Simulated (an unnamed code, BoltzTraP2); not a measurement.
# Zn2C (invented, antifluorite type): band edges, effective masses and transport

Aim: where do the bands of Zn2C (invented, antifluorite type) have their extrema, how heavy are electrons and holes, and what Seebeck coefficient follows?

Method: DFT LDA, scalar-relativistic, plane waves, PAW, in the unnamed code.

## (1) The starting structure

The structure is cubic, space group Fm-3m (No. 225). The conventional cell has a = 4.781 Å, b = 4.781 Å, c = 4.781 Å, α = 90.00°, β = 90.00°, γ = 90.00°. Nearest to C lie 8 Zn at 2.07 Å. Nearest to Zn lie 4 C at 2.07 Å. Farther neighbours are not listed.

## (2) A first look on a coarse mesh

A coarse mesh with broad smearing shows cheaply whether there is a gap and how far the cell is from rest. The later settings follow from it.

input.yaml reads:

```yaml
crystal:
  lattice:
    - [0.0, 2.39058, 2.39058]
    - [2.39058, 0.0, 2.39058]
    - [2.39058, 2.39058, 0.0]
  atoms:
    - { symbol: C, position: [0.0, 0.0, 0.0] }
    - { symbol: Zn, position: [0.25, 0.25, 0.25] }
    - { symbol: Zn, position: [0.75, 0.75, 0.75] }
kpoints:
  mp_grid: { grid: [6, 6, 6] }
hamiltonian:
  xc: lda
scf:
  occupations: { method: gaussian, width: 0.1 }
output:
  forces: true
  stress: true
  eigenvalues: true
```

Started as:

```
$ dft run input.yaml --threads 2 --pin off --max-ram 5120MiB --backend cpu --events-out ev --progress --plain --runs-dir out
```

Numbers of over 12 decimals in the logs are rounded to 6 here.

Log:

```text
Engine: dft, aarch64-unknown-linux-gnu
Pseudopotentials: kind: paw
Pseudopotential: C, paw, valence charge 4, recommended cutoff 420 eV (normal), C.paw
Pseudopotential: Zn, paw, valence charge 12, recommended cutoff 420 eV (normal), Zn.paw
Functional definition: SPW92
  exchange = slater_x
  correlation = pw_c
Crystal: 3 atoms, lattice volume = 27.324 Å³
Basis set: ecut = 420 eV, 531 PW (Γ)
Bands: 18, of which v1, the nominal top of the filled ones, is band 14 counted from 1 (13 counted from 0)
Symmetry: 48 space group operations
Space group: Fm-3m (ITA 225), of the structure as read, at distance tolerance 3.0e-5 Å
k-points: 16 of 216
Non-local potential: C, projectors of the file, l = 0: 2, l = 1: 2, l = 2: 1
Non-local potential: Zn, projectors of the file, l = 0: 2, l = 1: 2, l = 2: 3, l = 3: 1
PAW form: soft (Blöchl's): semilocal exchange-correlation on the pseudo side does not see the compensation charge
PAW frozen core: C, regenerated for the run's functional, and the local potential with it (the file was generated under x = pbe(κ = 0.804, μ = 0.219515), c = pbe(β = 0.066725))
PAW frozen core: Zn, regenerated for the run's functional, and the local potential with it (the file was generated under x = pbe(κ = 0.804, μ = 0.219515), c = pbe(β = 0.066725))
PAW one-centre angular grid: C, 110 points (default); XC on 64 Gauss nodes
PAW one-centre angular grid: Zn, 590 points (default); XC on 64 Gauss nodes
Initial density: superposition of atomic densities (neutral atoms: chi_scale 0, normalization atom), corrected by the library's trained network
Initial wavefunctions: pseudopotential atomic-orbital guess
Functional: x = slater, c = lda
SCF iter   1: F=—  HF=-6732.869945 eV  |F-HF|=—  |Δ(HF+E_count)|=         —  Δρ=5.09e-3  dr2=4.43e-3  ethr=1.77e-3  ⟨swp⟩=5.2  Hψ=1388  notcnv=0
preconditioner: auto → none  [insulator: Δε(μ)=0.830 eV  Ē_g=13.587 eV  σ=0.100 eV  W_gap=1.00  n_scr=14 (ndim 8)  ℏωp=37.6 eV  f_vac=0.000  D(μ)=0.00/eV (n_scr^D=0)  ε∞_Penn≈8.7]
SCF iter   2: F=—  HF=-6732.869065 eV  |F-HF|=—  |Δ(HF+E_count)|=   8.80e-4  Δρ=2.41e-3  dr2=6.52e-4  ethr=1.58e-5  ⟨swp⟩=2.4  Hψ=628  notcnv=0
SCF iter   3: F=—  HF=-6732.868906 eV  |F-HF|=—  |Δ(HF+E_count)|=   1.59e-4  Δρ=1.00e-3  dr2=9.80e-5  ethr=2.33e-6  ⟨swp⟩=2.7  Hψ=508  notcnv=0
SCF iter   4: F=—  HF=-6732.868877 eV  |F-HF|=—  |Δ(HF+E_count)|=   2.87e-5  Δρ=2.03e-4  dr2=7.55e-6  ethr=3.50e-7  ⟨swp⟩=2.1  Hψ=468  notcnv=0
SCF iter   5: F=—  HF=-6732.868873 eV  |F-HF|=—  |Δ(HF+E_count)|=   4.25e-6  Δρ=4.18e-5  dr2=2.53e-7  ethr=2.69e-8  ⟨swp⟩=2.0  Hψ=496  notcnv=0
SCF iter   6: F=-6732.868873 eV  HF=-6732.868873 eV  |F-HF|=1.18e-7  |Δ(HF+E_count)|=  9.13e-10  Δρ=1.90e-5  dr2=8.19e-8  ethr=3.57e-10  ⟨swp⟩=6.5  Hψ=1510  notcnv=0
SCF 1 converged in 6 iterations: F = -6732.868873 eV  dr2 = 8.19e-8
  greatest PAW one-centre occupation: 0.982 electrons in one spin orbital (limit 2), on the Zn atom at site 2 (counted from 0), in its partial waves of l = 2
SCF converged after 6 iterations
Free energy (F): -6732.868873 eV
Harris-Foulkes:  -6732.868873 eV  (|F-HF|=1.18e-7)
Internal energy: -6732.868873 eV  (E = F + TS)
E sigma→0 (E₀):  -6732.868873 eV
Fermi energy:    16.665054 eV
--- Per-component energies (eV) ---
  E_band       = 223.503446
  E_kinetic    = 363.373082
  E_local      = -2831.098480  (includes V_loc(G=0)·N_el)
  E_nonlocal   = 1259.226664
  E_hartree    = 1200.557150
  E_xc         = -325.938048
  E_vxc        = -175.365704  (∫ρ·V_xc dr)
  E_paw        = -3598.811943  (= ΣΔE_a)
  E_vpaw       = -793.751515  (= ΣTr[D̂ρ^β])
  E_aug_tail   = -0.000727  (compensation charges beyond the density's cutoff)
  E_ewald      = -2803.353687
  E_core_change = 3.177115  (= ΣΔE_core)
  E_smearing   = -0.000000  (= −TS)
  E_closure    = 0.000000  (closes the sum)
  Σ components = -6732.868873   (vs F -6732.868873, Δ=0.00e0)
--- Forces (eV/Å), atoms counted from 1 ---
  atom   1  C     -0.00000000    -0.00000000    -0.00000000
  atom   2  Zn    -0.00000000    -0.00000000     0.00000000
  atom   3  Zn    -0.00000000     0.00000000     0.00000000
  max |Σ_I F_I| component: 3.70e-17 eV/Å
--- Stress (GPa, compression-positive) ---
       43.427079       0.000000       0.000000
        0.000000      43.427079       0.000000
        0.000000       0.000000      43.427079
  P = ⅓ Tr σ = 43.4271 GPa (434.271 kbar)
--- Band table (eV; the first three rows and the last of 16) ---
  k-point 0: bands = [... 10 lower, 8.9090, 16.2333, 16.2333, 16.2333, 17.0842, 20.5889, 20.5889, 20.5889]
  k-point 1: bands = [... 10 lower, 8.6809, 13.7343, 15.7216, 15.7216, 17.9850, 20.8456, 21.4312, 21.4312]
  k-point 2: bands = [... 10 lower, 8.1335, 10.3720, 15.0730, 15.0730, 18.2058, 21.9142, 21.9296, 21.9296]
  k-point 15: bands = [... 10 lower, 8.4835, 10.2538, 10.6040, 10.9067, 19.2576, 20.8499, 23.8427, 24.1392]
```

Wall time 0.55 s (2 threads of Arm Neoverse V1, shared host); peak memory 0.26 GiB; 0.81 s of CPU time.

A gap read on the k-mesh alone can miss the band edges.

This step gave:

```yaml
free_energy: -6732.8689 eV
pressure: 43.43 GPa
energy_per_atom: -2244.2896 eV
volume_per_atom: 9.108 Å³
vbm_k: 0, 0, 0
cbm_k: 0, 0, 0
gap_on_the_ground_state_mesh: 0.8509 eV
direct_gap_on_the_ground_state_mesh: 0.8509 eV
```

The cell starts compressed (43.4 GPa), and the mesh shows a gap of 0.85 eV.

## (3) Rough relaxation

The start is far from rest, so a rough relaxation on the coarse mesh comes first.

Changes to input.yaml since step 2:

```diff
@@ -10,3 +10,3 @@
 kpoints:
-  mp_grid: { grid: [6, 6, 6] }
+  mp_grid: { grid: [8, 8, 8] }
 hamiltonian:
@@ -19 +19,6 @@
   eigenvalues: true
+relax:
+  adjacent_minimum: "off"
+  f_tol: 0.05
+  max_steps: 80
+  cell: { stress_tol: 0.5 }
```

Log:

```text
[...]
Crystal: 3 atoms, lattice volume = 27.324 Å³
Basis set: ecut = 420 eV, 531 PW (Γ)
Bands: 18, of which v1, the nominal top of the filled ones, is band 14 counted from 1 (13 counted from 0)
Symmetry: 48 space group operations
[...]
k-points: 29 of 512
[...]
SCF iter   1: F=—  HF=-6732.886492 eV  |F-HF|=—  |Δ(HF+E_count)|=         —  Δρ=5.40e-3  dr2=5.78e-3  ethr=1.77e-3  ⟨swp⟩=5.2  Hψ=2470  notcnv=0
[...]
SCF iter   6: F=-6732.884923 eV  HF=-6732.884923 eV  |F-HF|=7.35e-8  |Δ(HF+E_count)|=   1.82e-7  Δρ=1.53e-5  dr2=3.66e-8  ethr=3.57e-10  ⟨swp⟩=4.1  Hψ=2587  notcnv=0
SCF 1 converged in 6 iterations: F = -6732.884923 eV  dr2 = 3.66e-8
[...]
relax step   1: F+E_penalty+E_count = -6732.88492317 eV  Δ(F+E_penalty+E_count) = +0.000e0 eV  max|allowed force component| = 8.095e-18 eV/Å  Δτ_max = 0.0000 Å  P = +43.575 GPa  Ω = 27.324 Å³  (6 SCF iters, dr2 threshold 1.00e-7 eV, accepted)
Crystal: 3 atoms, lattice volume = 29.459 Å³
Basis set: ecut = 420 eV, 561 PW (Γ)
[...]
iter 1 solved again at ethr=3.73e-4 eV; its pass at ethr=3.10e-3 eV (dr2=1.04e-1 eV) is discarded
[...]
SCF iter   8: F=-6733.297048 eV  HF=-6733.297048 eV  |F-HF|=6.19e-9  |Δ(HF+E_count)|=   1.32e-7  Δρ=1.49e-6  dr2=3.19e-10  ethr=5.18e-11  ⟨swp⟩=4.3  Hψ=1951  notcnv=0
SCF 2 converged in 8 iterations: F = -6733.297048 eV  dr2 = 3.19e-10
relax step   2: F+E_penalty+E_count = -6733.29704813 eV  Δ(F+E_penalty+E_count) = -4.121e-1 eV  max|allowed force component| = 3.508e-17 eV/Å  Δτ_max = 0.0000 Å  P = +20.732 GPa  Ω = 29.459 Å³  energy of the carried Pulay correction = -6.924e-3 eV  (8 SCF iters, dr2 threshold 3.00e-7 eV, accepted)
Crystal: 3 atoms, lattice volume = 31.705 Å³
Basis set: ecut = 420 eV, 609 PW (Γ)
[...]
SCF iter   6: F=-6733.458155 eV  HF=-6733.458156 eV  |F-HF|=8.14e-8  |Δ(HF+E_count)|=   1.82e-6  Δρ=1.60e-5  dr2=7.74e-8  ethr=1.07e-9  ⟨swp⟩=7.0  Hψ=2865  notcnv=0
SCF 3 converged in 6 iterations: F = -6733.458155 eV  dr2 = 7.74e-8
relax step   3: F+E_penalty+E_count = -6733.45815548 eV  Δ(F+E_penalty+E_count) = -1.611e-1 eV  max|allowed force component| = 6.785e-17 eV/Å  Δτ_max = 0.0000 Å  P = +4.258 GPa  Ω = 31.705 Å³  energy of the carried Pulay correction = -1.367e-2 eV  (6 SCF iters, dr2 threshold 3.00e-7 eV, accepted)
[...]
relax step   4: F+E_penalty+E_count = -6733.46587865 eV  Δ(F+E_penalty+E_count) = -7.723e-3 eV  max|allowed force component| = 4.009e-17 eV/Å  Δτ_max = 0.0000 Å  P = +0.609 GPa  Ω = 32.342 Å³  energy of the carried Pulay correction = -1.549e-2 eV  (6 SCF iters, dr2 threshold 3.00e-7 eV, accepted)
[...]
relax step   5: F+E_penalty+E_count = -6733.46577673 eV  Δ(F+E_penalty+E_count) = +1.019e-4 eV  max|allowed force component| = 8.635e-17 eV/Å  Δτ_max = 0.0000 Å  P = +0.006 GPa  Ω = 32.455 Å³  energy of the carried Pulay correction = -1.581e-2 eV  (6 SCF iters, dr2 threshold 3.00e-7 eV, accepted)
[...]
relax step   6: F+E_penalty+E_count = -6733.49020491 eV  Δ(F+E_penalty+E_count) = -2.443e-2 eV  max|allowed force component| = 1.018e-16 eV/Å  Δτ_max = 0.0000 Å  P = +0.598 GPa  Ω = 32.455 Å³  stress off target by 5.98e-1 GPa  SCF on the basis re-selected at this cell (its energy is not comparable with the rows above)  (6 SCF iters)
[...]
relax step   7: F+E_penalty+E_count = -6733.49018772 eV  Δ(F+E_penalty+E_count) = +1.719e-5 eV  max|allowed force component| = 2.467e-17 eV/Å  Δτ_max = 0.0000 Å  P = +0.026 GPa  Ω = 32.566 Å³  energy of the carried Pulay correction = -2.342e-4 eV  (6 SCF iters, dr2 threshold 3.00e-7 eV, accepted)
[...]
SCF iter   1: F=—  HF=-6733.490322 eV  |F-HF|=—  |Δ(HF+E_count)|=         —  Δρ=8.15e-6  dr2=4.53e-9  ethr=8.81e-8  ⟨swp⟩=3.0  Hψ=3931  notcnv=0
eigensolver tolerance schedule: the retry pair's looser diagonalisation over-reported the residual by 5450.12 of it (diagonalisation noise at 0.18 of the residual, at the tolerance the schedule requests for it); recorded, not acted on — ethr = c·dr2/N_el stays at c = 1.0e-1
[...]
SCF iter   2: F=—  HF=-6733.490321 eV  |F-HF|=—  |Δ(HF+E_count)|=   6.72e-7  Δρ=5.38e-6  dr2=3.00e-9  ethr=1.62e-11  ⟨swp⟩=2.6  Hψ=1006  notcnv=0
[...]
SCF iter   7: F=-6733.490321 eV  HF=-6733.490321 eV  |F-HF|=0.00e0  |Δ(HF+E_count)|=  9.09e-13  Δρ=1.38e-9  dr2=7.41e-16  ethr=1.00e-12  ⟨swp⟩=1.0  Hψ=1161  notcnv=0
SCF 8 converged in 7 iterations: F = -6733.490321 eV  dr2 = 7.41e-16
relax step   8: F+E_penalty+E_count = -6733.49032136 eV  Δ(F+E_penalty+E_count) = -1.336e-4 eV  max|allowed force component| = 4.954e-17 eV/Å  Δτ_max = 0.0000 Å  P = +0.028 GPa  Ω = 32.566 Å³  stress off target by 2.80e-2 GPa  SCF on the basis re-selected at this cell (its energy is not comparable with the rows above)  (7 SCF iters)
[...]
SCF converged after 7 iterations
Free energy (F): -6733.490321 eV
[...]
Internal energy: -6733.490141 eV  (E = F + TS)
E sigma→0 (E₀):  -6733.490231 eV
Entropy (-TS):   -0.000180 eV (-0.060 meV/atom)
Fermi energy:    12.931495 eV
[...]
--- Stress (GPa, compression-positive) ---
        0.027965      -0.000000       0.000000
       -0.000000       0.027965      -0.000000
       -0.000000      -0.000000       0.027965
  P = ⅓ Tr σ = 0.0280 GPa (0.280 kbar)
--- Band table (eV; the first three rows and the last of 29) ---
  k-point 0: bands = [... 10 lower, 5.8435, 12.8242, 12.8242, 12.8242, 12.9926, 16.9590, 16.9590, 16.9590]
  k-point 1: bands = [... 10 lower, 5.7512, 11.1389, 12.5547, 12.5547, 13.8687, 16.8789, 17.4117, 17.4117]
  k-point 2: bands = [... 10 lower, 5.5024, 8.8860, 12.0791, 12.0791, 14.0409, 17.4627, 18.0706, 18.0706]
  k-point 28: bands = [... 10 lower, 5.9522, 7.5438, 7.7139, 7.7139, 16.8078, 18.2211, 18.2211, 18.2863]
--- Relaxed structure (6 steps of the walk, 6 accepted, 2 SCFs on fresh bases) ---
  F+E_penalty+E_count = -6733.49032136 eV   max|allowed force component| = 4.954e-17 eV/Å   (the final SCF, on the basis selected at the relaxed cell)
  cell:  # Å, volume = 32.5664 Å³
    - [0, 2.534621, 2.534621]
    - [2.534621, 0, 2.534621]
    - [2.534621, 2.534621, 0]
  atoms:
    - { symbol: C, position: [0, 0, 0] }
    - { symbol: Zn, position: [0.25, 0.25, 0.25] }
    - { symbol: Zn, position: [0.750000, 0.750000, 0.750000] }
```

Run time: 5.6 s. Hardware: 2 threads; peak memory 0.29 GiB; 9.4 s of CPU time.

Step by step:

```csv
step,energy less that of the first step (eV),largest force component (eV/Å),pressure (GPa),volume (Å³)
1,0.0000,0.0000,43.57,27.32
2,-0.4121,0.0000,20.73,29.46
3,-0.5732,0.0000,4.26,31.71
4,-0.5810,0.0000,0.61,32.34
5,-0.5809,0.0000,0.01,32.45
6*,-0.6053,0.0000,0.60,32.45
7,-0.6053,0.0000,0.03,32.57
8*,-0.6054,0.0000,0.03,32.57
```

Relaxation steps marked * repeat the geometry before them on a plane-wave basis chosen anew for their cell, so energy and pressure can jump there.

Forces are held to the 48 operations that the run works with; a distortion that breaks them can't arise in this run.

```csv
"conventional cell, symmetrised",before,after,change
a (Å),4.781,5.069,+6.0 %
b (Å),4.781,5.069,+6.0 %
c (Å),4.781,5.069,+6.0 %
volume (Å³/atom),9.11,10.86,+19.2 %
```

The relaxed structure:

```xyz
3
Lattice="0.0000 2.5346 2.5346 2.5346 0.0000 2.5346 2.5346 2.5346 0.0000" Properties=species:S:1:pos:R:3 pbc="T T T"
C     0.0000    0.0000    0.0000
Zn    1.2673    1.2673    1.2673
Zn    3.8019    3.8019    3.8019
```

Numbers from this step:

| Property | Result |
| --- | --- |
| free energy | -6733.4903 eV |
| energy at zero smearing | -6733.4902 eV |
| pressure | 0.02797 GPa |
| energy per atom | -2244.4967 eV |
| volume per atom | 10.86 Å³ |
| gap on the ground-state mesh | 0.1684 eV |
| direct gap on the ground-state mesh | 0.1684 eV |

The relaxation ends with a pressure of 0.03 GPa.

(Continued in part 2 of 3.)

[Launcher and loader lines and one remark on files are left out of these logs.]

[Logs are printed without paths, hosts, clocks, repeated set-up lines and the standing remarks that a program may print on its own settings, such as how far it seeks lower states.]

[Hosts, paths, dates, database ids (printed as entryN), source tags and the programs' standing remarks are cut or masked in the printed files.]
